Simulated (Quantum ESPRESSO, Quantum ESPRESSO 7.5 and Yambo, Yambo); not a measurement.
**A GW chain in Yambo: InS (GaSe-type monolayer)**

Aim: the G0W0 gap of InS (GaSe-type monolayer) on PBE, step by step.

Main program and level: Quantum ESPRESSO 7.5 and Yambo 5.3.0; PBE and many-body steps on it, plane waves.

Most raw output is cut from this account.

## 1. The starting structure

The cell holds 4 atoms: 2 In and 2 S. Its edges and angles: a = 3.925 Å, b = 3.925 Å, c = 19.000 Å, α = 90.0°, β = 90.0°, γ = 120.0°. Vacuum lies along c.

The structure was relaxed with PBE. The runs that relaxed it are not among those shown.

## 2. Ground state

This step: Quantum ESPRESSO 7.5; DFT, PBE, plane waves, norm-conserving pseudopotentials.

The ground-state density comes first.

The input, pw.in:

```
&control
  calculation = 'scf'
  prefix = 'x'
  outdir = 'o'
  pseudo_dir = 'pseudo'
/
&system
  ibrav = 0
  nat = 4
  ntyp = 2
  ecutwfc = 80.0
  nbnd = 33
  force_symmorphic = .true.
/
&electrons
  conv_thr = 1e-10
  electron_maxstep = 80
  mixing_beta = 0.5
/
ATOMIC_SPECIES
  In 114.82 In.upf
  S 32.06 S.upf
CELL_PARAMETERS angstrom
  3.9248440890 0.0000000002 0.0000000000
  -1.9624220447 3.3990146869 0.0000000000
  0.0000000000 0.0000000000 19.0000000000
ATOMIC_POSITIONS crystal
  In 0.3333333333 0.6666666667 0.5743612223
  In 0.3333333333 0.6666666667 0.4256387777
  S 0.6666666667 0.3333333333 0.6362030403
  S 0.6666666667 0.3333333333 0.3637969597
K_POINTS automatic
  9 9 1 0 0 0
```

On the command line:

```sh
> OMP_NUM_THREADS=1 mpirun -n 4 pw.x -nk 4 -in pw.in > pw.out
```

The job ended after 57 s (4 MPI ranks of Arm Neoverse V1, shared host; peak memory 0.88 GiB; 3.8 min of CPU time).

This step gave:

* total energy: -11457.0917 eV
* gap: 1.644 eV
* k of the valence top: 0.1111, 0.1111, 0
* k of the conduction bottom: 0, 0, 0
* least direct gap: 1.728 eV

The gap is indirect, with the least direct gap 0.08 eV higher.

## 3. Empty states on the mesh, 6×6×1 mesh, 98 bands

The sums over transitions need many empty states on a uniform mesh; this step solves for them.

Changes to pw.in since step 2:

```diff
@@ -1,3 +1,3 @@
 &control
-  calculation = 'scf'
+  calculation = 'nscf'
   prefix = 'x'
@@ -11,3 +11,3 @@
   ecutwfc = 80.0
-  nbnd = 33
+  nbnd = 98
   force_symmorphic = .true.
@@ -15,5 +15,6 @@
 &electrons
-  conv_thr = 1e-10
+  conv_thr = 1e-9
   electron_maxstep = 80
-  mixing_beta = 0.5
+  diago_full_acc = .true.
+  diago_thr_init = 5e-6
 /
@@ -32,2 +33,2 @@
 K_POINTS automatic
-  9 9 1 0 0 0
+  6 6 1 0 0 0
```

The job ended after 51 s (4 MPI ranks; peak memory 1.1 GiB).

Numbers from this step:

- gap: 1.645 eV
- k of the valence top: 0, 0.1667, 0
- k of the conduction bottom: 0, 0, 0
- least direct gap: 1.728 eV
- k points computed: 7
- lowest point of the top converged band, above the valence top: 24.99 eV

On this mesh the gap is 1.645 eV.

## 4. Conversion and set-up

This step: Yambo 5.3.0; conversion and set-up on PBE, plane waves, norm-conserving pseudopotentials.

The states are converted to the many-body program's format and the q mesh is built.

On the command line:

```sh
> (cd o/x.save; p2y > p2y.log; mv SAVE ../..); yambo > setup.log
```

## 5. Screening and self-energy, 6×6×1 mesh, 98 bands, screening to 88.4 eV

G0W0 replaces the xc potential by the self-energy, built once from these orbitals. Only a window of levels is corrected, while the sums run over the empty bands that the input names.

This step: G0W0 on PBE, plane waves, norm-conserving pseudopotentials.

The input, gw1.in:

```
HF_and_locXC
gw0
dyson
ppa
em1d
rim_cut
rim_w
RandQpts= 3000000
RandGvec= 100 RL
CUTGeo= "slab z"
RandGvecW= 9 RL
EXXRLvcs= 80 Ry
VXCRLvcs= 320 Ry
Chimod= "HARTREE"
% BndsRnXp
 1 | 98 |
%
NGsBlkXp= 6.5 Ry
% LongDrXp
 1 | 1 | 0 |
%
% GbndRnge
 1 | 98 |
%
DysSolver= "n"
ExtendOut
PPAPntXp= 27.21138 eV
% QPkrange
 2 | 2 | 26 | 29 |
 1 | 1 | 26 | 29 |
%
```

On the command line:

```sh
> OMP_NUM_THREADS=2 mpirun -n 2 yambo -F gw1.in -J gw1 -C gw1 > gw1.log
```

Numbers from this step:

```yaml
g0w0_gap_on_the_points_computed: 3.251 eV
starting_gap_on_the_mesh: 1.645 eV
k_of_the_valence_top: 0, 0.1667, 0
k_of_the_conduction_bottom: 0, 0, 0
least_direct_g0w0_gap_on_the_computed_points: 3.356 eV
z_at_the_valence_top: 0.7709
z_at_the_conduction_bottom: 0.7906
```

The gap on the mesh goes from 1.64 eV to 3.25 eV, a correction of +1.61 eV.

Limits: finite bands, cutoff and mesh; no spin-orbit coupling. v1 is the top filled band, c1 the lowest empty one. Levels before and after the correction, in eV, zero at the valence-band top of each column:

|  | conduction bottom | valence top |
| --- | --- | --- |
| Kohn-Sham | 1.64 | 0.00 |
| G0W0 | 3.25 | 0.00 |

|  | level | energy (eV) |
| --- | --- | --- |
| Kohn-Sham | Γ v2 | -0.779 |
| Kohn-Sham | Γ v1 | -0.083 |
| Kohn-Sham | Γ c1 | 1.645 |
| Kohn-Sham | Γ c2 | 3.076 |
| Kohn-Sham | (0 0.167 0) v2 | -1.025 |
| Kohn-Sham | (0 0.167 0) v1 | 0.000 |
| Kohn-Sham | (0 0.167 0) c1 | 2.497 |
| Kohn-Sham | (0 0.167 0) c2 | 3.764 |
| G0W0 | Γ v2 | -0.679 |
| G0W0 | Γ v1 | -0.105 |
| G0W0 | Γ c1 | 3.251 |
| G0W0 | Γ c2 | 4.705 |
| G0W0 | (0 0.167 0) v2 | -0.957 |
| G0W0 | (0 0.167 0) v1 | 0.000 |
| G0W0 | (0 0.167 0) c1 | 4.245 |
| G0W0 | (0 0.167 0) c2 | 5.415 |

## 6. Where the time went

Times are wall times on the hardware named with each run, good to a factor of about two.

| step | time | memory (GiB) |
| --- | --- | --- |
| ground state | 57 s | 0.88 |
| empty states on the mesh | 51 s | 1.1 |

## 7. What came out

```yaml
pbe_gap: 1.64 eV, indirect
g0w0_gap_on_the_mesh: 3.25 eV
gw_settings: 6×6×1 mesh, 98 bands, screening to 88.4 eV, Godby-Needs plasmon pole
known_limits: not at the basis limit; no spin-orbit coupling
```

In words: G0W0 moves the gap on the mesh from 1.64 eV to 3.25 eV (+1.61 eV), with Z of 0.77 and 0.79 at the edges. Only 2 of the mesh's irreducible points were corrected, so a valley elsewhere could overtake. The dearest step here is «screening and self-energy». Bands and cutoff are finite, so the gap is not at the basis limit. The miss can reach some tenths of an eV and take either sign; the mesh is an error of its own. In the G0W0 run levels were corrected at 2 k points alone, so a gap called «on the mesh» is the least over those, and an edge elsewhere would be missed. The many-body steps are scalar-relativistic: spin-orbit coupling is not in them.

[Paths, hosts, dates, memory and timing lines, banners, echoed tables and standing remarks are left out of the program output.]

[Logs are printed without paths, hosts, clocks, repeated set-up lines and the standing remarks that a program may print on its own settings, such as how far it seeks lower states.]

[Runs of the session that timed out or met a known fault of the program may be left out.]

[Hosts, paths, dates, database ids (printed as entryN), source tags and the programs' standing remarks are cut or masked in the printed files.]
